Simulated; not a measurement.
**What other settings do to the phonons of Na3Bi (model cell, started as anti-ReO3 type)**

Wanted: the effect of changed and faulty phonon settings on Na3Bi (model cell, started as anti-ReO3 type).

Program: an electronic-structure code. Level of theory: DFT PBEsol, scalar-relativistic, plane waves, PAW; PAW set soft_1. Results are calculated unless marked as measured.

Most raw output is cut from this account.

The structure was built from a prototype and need not be the compound's stable phase.

In doubt: the program warns that the response may not be converged on this k-mesh (step 2), which bears on the force constants and all frequencies.

## Step 1: Set-up

The structure is cubic, space group Pm-3m (No. 221). Conventional cell: a = 6.053 Å, b = 6.053 Å, c = 6.053 Å, α = 90.00°, β = 90.00°, γ = 90.00°. Nearest to Bi lie 6 Na at 3.03 Å. Nearest to Na lie 2 Bi at 3.03 Å. Farther neighbours are not listed.

## Step 2: Zone-centre response

The cell comes from relaxations at this level that are not shown. The zone centre is the only wavevector solved here; it holds the modes that light can see, as far as symmetry allows. The response to a homogeneous field gives the Born charges and the dielectric tensor.

input.yaml reads:

```yaml
crystal:
  lattice:
    - [6.0530666295, 0.0, 0.0]
    - [0.0, 6.0530666295, 0.0]
    - [0.0, 0.0, 6.0530666295]
  atoms:
    - { symbol: Bi, position: [0.0, 0.0, 0.0] }
    - { symbol: Na, position: [0.5, 0.0, 0.0] }
    - { symbol: Na, position: [0.0, 0.5, 0.0] }
    - { symbol: Na, position: [0.0, 0.0, 0.5] }
kpoints:
  mp_grid: { grid: [10, 10, 10] }
hamiltonian:
  xc: pbesol
  pseudopotentials: { kind: paw, paw: { folder: soft_1 }, xc_functional: pbe }
scf:
  occupations: { method: fixed }
output:
  eigenvalues: true
phonons:
  method: dfpt
  dielectric: true
  rigid_motions: translations
```

Command:

```
$ dft run input.yaml --threads 4 --pin off --max-ram 10240MiB --backend cpu --events-out ev --progress --plain --runs-dir out
```

The job ended after 3.9 min (4 threads of Intel Xeon Platinum 8488C (Sapphire Rapids), shared host; peak memory 5.8 GiB; 14 min of CPU time).

Numbers from this step:

- gap on the k-mesh: 0.3474 eV
- volume per atom: 55.45 Å³
- sum-rule residual before enforcement: 4.38e-5 eV/Å²
- miss of the charge sum rule: 2.29e-4 e
- estimated error of the dielectric tensor: 0.04330
- estimated error of the Born charges: 0.02466 e
- point group: m-3m
- highest optical mode at the zone centre (no LO-TO term): 213.6 cm⁻¹
- lowest optical zone-centre mode: 50.15 cm⁻¹
- mean high-frequency dielectric constant: 5.896
- largest Born charge (third of the trace): -1.839 e
- mean static dielectric constant: 6.705
- top of the zone-centre spectrum with the field: 224.7 cm⁻¹

Without the LO-TO term. Patterns of degenerate modes are one choice out of their space. Modes at Γ, with each element's share of the kinetic energy:

```csv
mode,frequency (cm⁻¹),symmetry,Bi %,Na %
1,0.0,acoustic,75,25
2,0.0,acoustic,75,25
3,0.0,acoustic,75,25
4,50.1,T2u,0,100
5,50.1,T2u,0,100
6,50.1,T2u,0,100
7,53.5,T1u,16,84
8,53.5,T1u,16,84
9,53.5,T1u,16,84
10,213.6,T1u,9,91
11,213.6,T1u,9,91
12,213.6,T1u,9,91
```

Displacements in mode 6 (50.1 cm⁻¹), the largest set to 1:
```
Bi1  0.00  0.00  0.00
Na2  0.00 -0.04  1.00
Na3  0.07  0.00 -1.00
Na4 -0.07  0.04  0.00
```

Displacements in mode 12 (213.6 cm⁻¹), the largest set to 1:
```
Bi1  0.00 -0.01 -0.10
Na2  0.00  0.00 -0.02
Na3  0.00  0.11 -0.02
Na4  0.00  0.00  1.00
```

Before it was imposed, the acoustic sum rule was missed by 4.4e-5 eV/Å² and the charge sum rule by 2.3e-4 e. Small misses are needed for a sound result but don't prove that mesh and cutoff are converged. The lowest optical mode is real, 50.1 cm⁻¹.

The log warns of the k mesh: “the force constants stand on the 10×10×10 k-mesh, whose period is 11.77 times the interband length at k = (0.0000, 0.0000, 0.0000), direct gap 0.542 eV, under 14: take them and everything formed from them as unconverged”.

## Step 3: Test: a key typed from memory

The change under test: a key typed from memory. Against the base run the input also has no field response and a cap on SCF iterations.

This step: DFT PBEsol, scalar-relativistic, plane waves, PAW.

input.yaml: that of step 2 with these lines changed.

```diff
@@ -17,2 +17,3 @@
   occupations: { method: fixed }
+  max_iter: 100
 output:
@@ -21,3 +22,2 @@
   method: dfpt
-  dielectric: true
-  rigid_motions: translations
+  dielectrics: [2, 2, 2]
```

The job ended after 0.03 s (4 threads; peak memory 0.036 GiB).

The program refused the input before any cycle.

The program's message: “Error: YAML parse error: error: line 23 column 3: unknown field `dielectrics`, expected one of method, supercell, amplitude, qpath, qmesh, interpolated_qmesh, qpoints, eigenvectors, temperatures, dr2_ …”

A key was misspelt on purpose.

## Step 4: Test: a typed displacement of 0.0005 Å

The change under test: a typed displacement of 0.0005 Å. A short step drowns in force noise and a long one picks up anharmonic terms. Against the base run the input also has finite displacements, to which this key belongs, in place of linear response, in the unit cell and no field response.

This step: DFT PBEsol, scalar-relativistic, plane waves, PAW; PAW set soft_1.

input.yaml: that of step 3 with these lines changed.

```diff
@@ -17,3 +17,2 @@
   occupations: { method: fixed }
-  max_iter: 100
 output:
@@ -21,3 +20,4 @@
 phonons:
-  method: dfpt
-  dielectrics: [2, 2, 2]
+  method: fd
+  supercell: [1, 1, 1]
+  amplitude: 0.0005
```

It took 35 s on 4 threads; peak memory 1.6 GiB; 2.2 min of CPU time.

Numbers from this step:

```yaml
sum_rule_residual_before_enforcement: 4.36e-4 eV/Å²
lowest_optical_zone_centre_mode: 50.14 cm⁻¹
```

Without the LO-TO term. Patterns of degenerate modes are one choice out of their space. Modes at Γ, with each element's share of the kinetic energy:

```csv
mode,frequency (cm⁻¹),symmetry,Bi %,Na %
1,0.0,acoustic,75,25
2,0.0,acoustic,75,25
3,0.0,acoustic,75,25
4,50.1,T2u,0,100
5,50.1,T2u,0,100
6,50.1,T2u,0,100
7,53.6,T1u,16,84
8,53.6,T1u,16,84
9,53.6,T1u,16,84
10,213.6,T1u,9,91
11,213.6,T1u,9,91
12,213.6,T1u,9,91
```

With finite displacements and a typed displacement of 0.0005 Å in place of linear response, the modes at Γ move by less than 0.1 cm⁻¹.

## Step 5: Outcome

| Quantity | Value |
| --- | --- |
| highest optical mode at the zone centre (no LO-TO term), base | 214 cm⁻¹ |
| lowest optical zone-centre mode, base | 50.1 cm⁻¹ |
| highest optical mode at the zone centre (no LO-TO term), a typed displacement of 0.0005 Å | 214 cm⁻¹ |
| lowest optical zone-centre mode, a typed displacement of 0.0005 Å | 50.1 cm⁻¹ |

With a key typed from memory the run was refused at the start: a misspelt key. With finite displacements and a typed displacement of 0.0005 Å in place of linear response, the modes at Γ move by less than 0.1 cm⁻¹. With the field response the log warns that the k mesh is coarse for the force constants too, so the frequencies may not be converged. In at least one run the field response is not settled by the k meshes in reach, so its dielectric tensor, Born charges and longitudinal modes are rough. Spin-orbit coupling is left out, which can matter for the heavy elements here. The PAW files were made for PBE and serve the other functionals too. The starting cell was built on a prototype and not taken from a measurement, so the phase need not exist. These are harmonic frequencies at zero temperature: anharmonic shifts, linewidths and thermal expansion are left out.

[Logs are printed without paths, hosts, clocks, repeated set-up lines and the standing remarks that a program may print on its own settings, such as how far it seeks lower states.]

[Hosts, paths, dates, database ids (printed as entryN), source tags and the programs' standing remarks are cut or masked in the printed files.]
